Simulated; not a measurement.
# A breaking trace: apex to apex contact, between Ir (111) faces with pyramids, part 2 of 3

Aim: conductance and force as the electrodes are drawn apart.

DFT PBE, plane waves, PAW; relaxation of a junction, electrodes held but for their tips (the session's first sound run).

So far, conductance of the junction (G₀): step 3 (transmission between the leads, displacement 0 Å) 1.14; step 5 (displacement 0.3 Å) 1.01; step 7 (displacement 0.6 Å) 0.991.

## Step 9: The open system, displacement 0.9 Å

This step: DFT PBE, plane waves, PAW; transmission of a junction between electrodes.

File input.yaml:

```yaml
crystal:
  lattice:
    - [8.2095097296, 0.0, 0.0]
    - [4.1047548648, 7.1096439784, 0.0]
    - [0.0, 0.0, 23.1591544189]
  atoms:
    - { symbol: Ir, position: [0.722222222, 0.722222222, 0.0] }
    - { symbol: Ir, position: [0.722222222, 0.055555556, 0.0] }
    - { symbol: Ir, position: [0.722222222, 0.388888889, 0.0] }
    - { symbol: Ir, position: [0.055555556, 0.722222222, 0.0] }
    - { symbol: Ir, position: [0.0555555557, 0.0555555557, 0.0] }
    - { symbol: Ir, position: [0.0555555557, 0.3888888887, 0.0] }
    - { symbol: Ir, position: [0.388888889, 0.722222222, 0.0] }
    - { symbol: Ir, position: [0.3888888887, 0.0555555557, 0.0] }
[... 50 atom lines left out ...]
    - { symbol: Ir, position: [0.944444444, 0.277777778, 0.903522145] }
    - { symbol: Ir, position: [0.277777778, 0.611111111, 0.903522145] }
    - { symbol: Ir, position: [0.277777778, 0.944444444, 0.903522145] }
    - { symbol: Ir, position: [0.277777778, 0.277777778, 0.903522145] }
kpoints:
  mp_grid: { grid: [4, 4, 1] }
scf:
  occupations: { method: fermi_dirac, width: 0.1 }
hamiltonian:
  xc: pbe
output:
  transmission:
    leads: [[53, 0]]
    e_range: [-0.42, 0.42]
    de: 0.035
    kmesh: [4, 4]
  write_potential: true
  write_density: true
  volumetric_format: npy
```

Command:

```console
$ dft run input.yaml --threads 16 --pin off --max-ram 61440MiB --backend cuda --events-out ev --progress --plain --runs-dir out --max-vram 78GiB
```

The job ended after 74 s (1 × NVIDIA GB200 with 16 threads of Arm Neoverse V2, shared host; peak memory 5.9 GiB; 11 min of CPU time).

Table of transmission, one spin by energy, zero at the Fermi level:

energy (eV), transmission, one spin and a bar from the least value:
```
   -0.420       0.66 #
   -0.385       0.64 
   -0.350       0.71 ##
   -0.315       0.78 #####
   -0.245       0.92 ###########
   -0.210       0.95 ###########
   -0.175       0.95 ###########
   -0.140       0.97 ############
   -0.105       0.98 ############
   -0.070       0.98 #############
   -0.035       0.97 ############
    0.000       0.92 ##########
    0.035       0.86 ########
    0.070       0.80 ######
    0.105       0.82 #######
    0.140       0.80 ######
    0.175       0.78 #####
    0.210       1.04 ###############
    0.245       0.95 ###########
    0.315       1.00 #############
    0.350       1.17 ####################
    0.385       1.37 ###########################
    0.420       1.44 ##############################
```

The conductance is 0.913 G₀. The conductance is 0.92 times that of the last run that gave one. The lead's Hamiltonian steps by 37.4 meV, which the program calls too much for a lead. The largest term of the program's error estimate is 33 %, from the steps of its leads' Hamiltonians or their offsets.

## Step 10: Relaxation of the scattering region, displacement 1.2 Å

This step: DFT PBE, plane waves, PAW; relaxation of a junction, electrodes held but for their tips.

The electrodes are moved to a displacement of 1.2 Å, starting from the last relaxed geometry, with the added length put in thirds behind each tip atom and into one gap between the tips; the free atoms then relax.

The cell differs from the one that the last finished run ended in (c 23.159 → 23.459 Å).

File input.yaml:

```yaml
crystal:
  lattice:
    - [8.2095097296, 0.0, 0.0]
    - [4.1047548648, 7.1096439784, 0.0]
    - [0.0, 0.0, 23.4591544189]
  atoms:
    - { symbol: Ir, position: [0.722222222, 0.722222222, 0.0] }
    - { symbol: Ir, position: [0.722222222, 0.055555556, 0.0] }
    - { symbol: Ir, position: [0.722222222, 0.388888889, 0.0] }
    - { symbol: Ir, position: [0.055555556, 0.722222222, 0.0] }
    - { symbol: Ir, position: [0.055555556, 0.055555556, 0.0] }
    - { symbol: Ir, position: [0.055555556, 0.388888889, 0.0] }
    - { symbol: Ir, position: [0.388888889, 0.722222222, 0.0] }
    - { symbol: Ir, position: [0.388888889, 0.055555556, 0.0] }
[... 50 atom lines left out ...]
    - { symbol: Ir, position: [0.944444444, 0.277777778, 0.904755922] }
    - { symbol: Ir, position: [0.277777778, 0.611111111, 0.904755922] }
    - { symbol: Ir, position: [0.277777778, 0.944444444, 0.904755922] }
    - { symbol: Ir, position: [0.277777778, 0.277777778, 0.904755922] }
kpoints:
  mp_grid: { grid: [2, 2, 1] }
scf:
  occupations: { method: fermi_dirac, width: 0.1 }
hamiltonian:
  xc: pbe
relax:
  constraints:
    - { sites: [0, 1, 2, 3, 4, 5, 6, 7, 8, 9, 10, 11, 12, 13, 14, 15, 16, 17, 18, 19, 20, 21, 22, 23, 24, 25, 26, 35, 36, 37, 38, 39, 40, 41, 42, 43, 44, 45, 46, 47, 48, 49, 50, 51, 52, 53, 54, 55, 56, 57, 58, 59, 60, 61] }
  f_tol: 0.05
  max_steps: 45
```

It took 3.3 s on 1 × NVIDIA GB200 with 16 threads; peak memory 1.6 GiB; 8.1 s of CPU time.

The largest force component on a free atom ends at 0.011 eV/Å, under the limit of 0.05. The apex atoms end 4.01 Å apart.

## Step 11: The open system, displacement 1.2 Å

This step: DFT PBE, plane waves, PAW; transmission of a junction between electrodes.

File input.yaml:

```yaml
crystal:
  lattice:
    - [8.2095097296, 0.0, 0.0]
    - [4.1047548648, 7.1096439784, 0.0]
    - [0.0, 0.0, 23.4591544189]
  atoms:
    - { symbol: Ir, position: [0.722222222, 0.722222222, -2.0e-10] }
    - { symbol: Ir, position: [0.722222222, 0.055555556, -2.0e-10] }
    - { symbol: Ir, position: [0.722222222, 0.388888889, -2.0e-10] }
    - { symbol: Ir, position: [0.055555556, 0.722222222, -2.0e-10] }
    - { symbol: Ir, position: [0.0555555557, 0.0555555557, -2.0e-10] }
    - { symbol: Ir, position: [0.0555555557, 0.3888888887, -2.0e-10] }
    - { symbol: Ir, position: [0.388888889, 0.722222222, -2.0e-10] }
    - { symbol: Ir, position: [0.3888888887, 0.0555555557, -2.0e-10] }
[... 50 atom lines left out ...]
    - { symbol: Ir, position: [0.944444444, 0.277777778, 0.9047559218] }
    - { symbol: Ir, position: [0.277777778, 0.611111111, 0.9047559218] }
    - { symbol: Ir, position: [0.277777778, 0.944444444, 0.9047559218] }
    - { symbol: Ir, position: [0.277777778, 0.277777778, 0.9047559218] }
kpoints:
  mp_grid: { grid: [4, 4, 1] }
scf:
  occupations: { method: fermi_dirac, width: 0.1 }
hamiltonian:
  xc: pbe
output:
  transmission:
    leads: [[53, 0]]
    e_range: [-0.42, 0.42]
    de: 0.035
    kmesh: [4, 4]
  write_potential: true
  write_density: true
  volumetric_format: npy
```

Wall time 79 s (1 × NVIDIA GB200 with 16 threads); peak memory 6.2 GiB; 11 min of CPU time.

The conductance is 0.735 G₀. The conductance is 0.81 times that of the last run that gave one. The lead's Hamiltonian steps by 42.6 meV, which the program calls too much for a lead. The largest term of the program's error estimate is 56 %, from band edges of the leads and from resonances.

## Step 12: Relaxing the junction, displacement 1.5 Å

This step: DFT PBE, plane waves, PAW; relaxation of a junction, electrodes held but for their tips.

The electrodes are moved to a displacement of 1.5 Å, starting from the last relaxed geometry, with the added length put in thirds behind each tip atom and into one gap between the tips; the free atoms then relax.

The cell differs from the one that the last finished run ended in (c 23.459 → 23.759 Å).

File input.yaml:

```yaml
crystal:
  lattice:
    - [8.2095097296, 0.0, 0.0]
    - [4.1047548648, 7.1096439784, 0.0]
    - [0.0, 0.0, 23.7591544189]
  atoms:
    - { symbol: Ir, position: [0.722222222, 0.722222222, 0.0] }
    - { symbol: Ir, position: [0.722222222, 0.055555556, 0.0] }
    - { symbol: Ir, position: [0.722222222, 0.388888889, 0.0] }
    - { symbol: Ir, position: [0.055555556, 0.722222222, 0.0] }
    - { symbol: Ir, position: [0.055555556, 0.055555556, 0.0] }
    - { symbol: Ir, position: [0.055555556, 0.388888889, 0.0] }
    - { symbol: Ir, position: [0.388888889, 0.722222222, 0.0] }
    - { symbol: Ir, position: [0.388888889, 0.055555556, 0.0] }
[... 50 atom lines left out ...]
    - { symbol: Ir, position: [0.944444444, 0.277777778, 0.905958541] }
    - { symbol: Ir, position: [0.277777778, 0.611111111, 0.905958541] }
    - { symbol: Ir, position: [0.277777778, 0.944444444, 0.905958541] }
    - { symbol: Ir, position: [0.277777778, 0.277777778, 0.905958541] }
kpoints:
  mp_grid: { grid: [2, 2, 1] }
scf:
  occupations: { method: fermi_dirac, width: 0.1 }
hamiltonian:
  xc: pbe
relax:
  constraints:
    - { sites: [0, 1, 2, 3, 4, 5, 6, 7, 8, 9, 10, 11, 12, 13, 14, 15, 16, 17, 18, 19, 20, 21, 22, 23, 24, 25, 26, 35, 36, 37, 38, 39, 40, 41, 42, 43, 44, 45, 46, 47, 48, 49, 50, 51, 52, 53, 54, 55, 56, 57, 58, 59, 60, 61] }
  f_tol: 0.05
  max_steps: 45
```

Run time: 3.6 s. Hardware: 1 × NVIDIA GB200 with 16 threads; peak memory 1.5 GiB.

The largest force component on a free atom ends at 0.013 eV/Å, under the limit of 0.05. The apex atoms end 4.34 Å apart.

## Step 13: Transmission, displacement 1.5 Å

This step: DFT PBE, plane waves, PAW; transmission of a junction between electrodes.

File input.yaml:

```yaml
crystal:
  lattice:
    - [8.2095097296, 0.0, 0.0]
    - [4.1047548648, 7.1096439784, 0.0]
    - [0.0, 0.0, 23.7591544189]
  atoms:
    - { symbol: Ir, position: [0.722222222, 0.722222222, 0.0] }
    - { symbol: Ir, position: [0.722222222, 0.055555556, 0.0] }
    - { symbol: Ir, position: [0.722222222, 0.388888889, 0.0] }
    - { symbol: Ir, position: [0.055555556, 0.722222222, 0.0] }
    - { symbol: Ir, position: [0.0555555557, 0.0555555557, 0.0] }
    - { symbol: Ir, position: [0.0555555557, 0.3888888887, 0.0] }
    - { symbol: Ir, position: [0.388888889, 0.722222222, 0.0] }
    - { symbol: Ir, position: [0.3888888887, 0.0555555557, 0.0] }
[... 50 atom lines left out ...]
    - { symbol: Ir, position: [0.944444444, 0.277777778, 0.905958541] }
    - { symbol: Ir, position: [0.277777778, 0.611111111, 0.905958541] }
    - { symbol: Ir, position: [0.277777778, 0.944444444, 0.905958541] }
    - { symbol: Ir, position: [0.277777778, 0.277777778, 0.905958541] }
kpoints:
  mp_grid: { grid: [4, 4, 1] }
scf:
  occupations: { method: fermi_dirac, width: 0.1 }
hamiltonian:
  xc: pbe
output:
  transmission:
    leads: [[53, 0]]
    e_range: [-0.42, 0.42]
    de: 0.035
    kmesh: [4, 4]
  write_potential: true
  write_density: true
  volumetric_format: npy
```

The job ended after 90 s (1 × NVIDIA GB200 with 16 threads; peak memory 5.7 GiB).

The conductance is 0.524 G₀. The conductance is 0.71 times that of the last run that gave one. The lead's Hamiltonian steps by 45.9 meV, which the program calls too much for a lead. The largest term of the program's error estimate is 84 %, from the steps of its leads' Hamiltonians or their offsets.

## Step 14: Relaxation of the scattering region, displacement 1.9 Å

This step: DFT PBE, plane waves, PAW; relaxation of a junction, electrodes held but for their tips.

The electrodes are moved to a displacement of 1.9 Å, starting from the last relaxed geometry, with the added length put in thirds behind each tip atom and into one gap between the tips; the free atoms then relax.

The cell differs from the one that the last finished run ended in (c 23.759 → 24.159 Å).

File input.yaml:

```yaml
crystal:
  lattice:
    - [8.2095097296, 0.0, 0.0]
    - [4.1047548648, 7.1096439784, 0.0]
    - [0.0, 0.0, 24.1591544189]
  atoms:
    - { symbol: Ir, position: [0.722222222, 0.722222222, 0.0] }
    - { symbol: Ir, position: [0.722222222, 0.055555556, 0.0] }
    - { symbol: Ir, position: [0.722222222, 0.388888889, 0.0] }
    - { symbol: Ir, position: [0.055555556, 0.722222222, 0.0] }
    - { symbol: Ir, position: [0.055555556, 0.055555556, 0.0] }
    - { symbol: Ir, position: [0.055555556, 0.388888889, 0.0] }
    - { symbol: Ir, position: [0.388888889, 0.722222222, 0.0] }
    - { symbol: Ir, position: [0.388888889, 0.055555556, 0.0] }
[... 50 atom lines left out ...]
    - { symbol: Ir, position: [0.944444444, 0.277777778, 0.907515573] }
    - { symbol: Ir, position: [0.277777778, 0.611111111, 0.907515573] }
    - { symbol: Ir, position: [0.277777778, 0.944444444, 0.907515573] }
    - { symbol: Ir, position: [0.277777778, 0.277777778, 0.907515573] }
kpoints:
  mp_grid: { grid: [2, 2, 1] }
scf:
  occupations: { method: fermi_dirac, width: 0.1 }
hamiltonian:
  xc: pbe
relax:
  constraints:
    - { sites: [0, 1, 2, 3, 4, 5, 6, 7, 8, 9, 10, 11, 12, 13, 14, 15, 16, 17, 18, 19, 20, 21, 22, 23, 24, 25, 26, 35, 36, 37, 38, 39, 40, 41, 42, 43, 44, 45, 46, 47, 48, 49, 50, 51, 52, 53, 54, 55, 56, 57, 58, 59, 60, 61] }
  f_tol: 0.05
  max_steps: 45
```

Run time: 4.9 s. Hardware: 1 × NVIDIA GB200 with 16 threads; peak memory 1.6 GiB.

The largest force component on a free atom ends at 0.008 eV/Å, under the limit of 0.05. The apex atoms end 4.76 Å apart.

## Step 15: Transmission between the leads, displacement 1.9 Å

This step: DFT PBE, plane waves, PAW; transmission of a junction between electrodes.

File input.yaml:

```yaml
crystal:
  lattice:
    - [8.2095097296, 0.0, 0.0]
    - [4.1047548648, 7.1096439784, 0.0]
    - [0.0, 0.0, 24.1591544189]
  atoms:
    - { symbol: Ir, position: [0.722222222, 0.722222222, 2.0e-10] }
    - { symbol: Ir, position: [0.722222222, 0.055555556, 2.0e-10] }
    - { symbol: Ir, position: [0.722222222, 0.388888889, 2.0e-10] }
    - { symbol: Ir, position: [0.055555556, 0.722222222, 2.0e-10] }
    - { symbol: Ir, position: [0.0555555557, 0.0555555557, 2.0e-10] }
    - { symbol: Ir, position: [0.0555555557, 0.3888888887, 2.0e-10] }
    - { symbol: Ir, position: [0.388888889, 0.722222222, 2.0e-10] }
    - { symbol: Ir, position: [0.3888888887, 0.0555555557, 2.0e-10] }
[... 50 atom lines left out ...]
    - { symbol: Ir, position: [0.944444444, 0.277777778, 0.9075155732] }
    - { symbol: Ir, position: [0.277777778, 0.611111111, 0.9075155732] }
    - { symbol: Ir, position: [0.277777778, 0.944444444, 0.9075155732] }
    - { symbol: Ir, position: [0.277777778, 0.277777778, 0.9075155732] }
kpoints:
  mp_grid: { grid: [4, 4, 1] }
scf:
  occupations: { method: fermi_dirac, width: 0.1 }
hamiltonian:
  xc: pbe
output:
  transmission:
    leads: [[53, 0]]
    e_range: [-0.42, 0.42]
    de: 0.035
    kmesh: [4, 4]
  write_potential: true
  write_density: true
  volumetric_format: npy
```

The job ended after 82 s (1 × NVIDIA GB200 with 16 threads; peak memory 5.8 GiB).

The transmission, one spin by energy, zero at the Fermi level:

energy (eV), transmission, one spin and a bar from the least value:
```
   -0.420      0.063 
   -0.385      0.062 
   -0.350      0.070 #
   -0.315      0.086 ##
   -0.280      0.126 ######
   -0.245      0.176 ###########
   -0.210      0.224 ################
   -0.175      0.295 ######################
   -0.140      0.340 ###########################
   -0.105      0.371 ##############################
   -0.070      0.372 ##############################
   -0.035      0.329 ##########################
    0.000      0.270 ####################
    0.035      0.227 ################
    0.070      0.190 ############
    0.105      0.199 #############
    0.140      0.266 ####################
    0.175      0.289 ######################
    0.210      0.337 ###########################
    0.245      0.348 ############################
    0.280      0.317 #########################
    0.315      0.296 #######################
    0.350      0.261 ###################
    0.385      0.326 ##########################
    0.420      0.365 #############################
```

The conductance is 0.277 G₀. The conductance is 0.53 times that of the last run that gave one. The lead's Hamiltonian steps by 48.7 meV, which the program calls too much for a lead. The largest term of the program's error estimate is 46 %, from the steps of its leads' Hamiltonians or their offsets.

(Continued in part 3 of 3.)

[Logs are printed without paths, hosts, clocks, repeated set-up lines and the standing remarks that a program may print on its own settings, such as how far it seeks lower states.]

[Hosts, paths, dates, database ids (printed as entryN), source tags and the programs' standing remarks are cut or masked in the printed files.]
